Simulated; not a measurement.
A series of runs on YAs (honeycomb monolayer).

The cell holds 2 atoms: 1 Y and 1 As. Cell: a = 4.699 Å, b = 4.699 Å, c = 23.200 Å, α = 90.0°, β = 90.0°, γ = 120.0°. Vacuum lies along c.

```xyz
2
Lattice="4.6985 0.0000 0.0000 -2.3493 4.0691 0.0000 0.0000 0.0000 23.2000" Properties=species:S:1:pos:R:3
Y     0.0000    2.7127   11.5993
As    2.3493    1.3564   11.6007
```

The structure was relaxed with PBE. The runs that relaxed it are not among those shown. PAW set soft_2, made with PBE.

G0W0 on PBE, 6×6×1 mesh, default PAW files, bands and screening cutoff raised together. Program: an electronic-structure code.

```
               run  1000 / bands  G0W0 gap (eV)
1096 bands, 105 eV        0.9124          3.159
  602 bands, 70 eV         1.661          3.045
  109 bands, 21 eV         9.174          2.658
```

Fit the values against 1000 / bands by a straight line and predict the withheld run, 287 bands, 42 eV (1000 / bands = 3.484). How good is the prediction?

Least squares: the means are x = 3.916 and y = 2.954 eV; Σ(x − x̄)(y − ȳ) = -2.378 and Σ(x − x̄)² = 41.76, so the slope is -0.05694.

G0W0: 3.177 −0.0569 x eV, with an r.m.s. residual of 0.029 eV. It predicts 2.979 eV; the run gave 2.866 eV, a miss of −0.113 eV, 23 % of the range of the series. The form is too simple for this series.

With all rows in place the slope between neighbours lies between -0.1513 and -0.03648, so the series is no line and its intercept is not to be trusted; the two rows nearest to it give 3.297 eV.

Limits: not at the basis limit; coarse mesh for a sheet; no spin-orbit coupling.

[Paths, hosts, dates, memory and timing lines, banners, echoed tables and standing remarks are left out of the program output.]

Measured cost of this study's runs, whether or not they are used above (G0W0, PBE, YAs, 2 atoms, k-mesh 6×6×1, cutoff 420 eV, contour deformation), all on 8 threads of Arm Neoverse V1, shared host:

| empty bands | screening cutoff | wall time |
| --- | --- | --- |
| 589 | 70 eV | 4.4 min |
| 96 | 21 eV | 14 s |
| 274 | 42 eV | 60 s |
| 1083 | 105 eV | 22 min |

[Logs are printed without paths, hosts, clocks, repeated set-up lines and the standing remarks that a program may print on its own settings, such as how far it seeks lower states.]

[Runs of the session that timed out or met a known fault of the program may be left out.]

[Cells called generated may have been cut or substituted from an entry of the Crystallography Open Database or the Materials Project.]

[Hosts, paths, dates, database ids (printed as entryN), source tags and the programs' standing remarks are cut or masked in the printed files.]
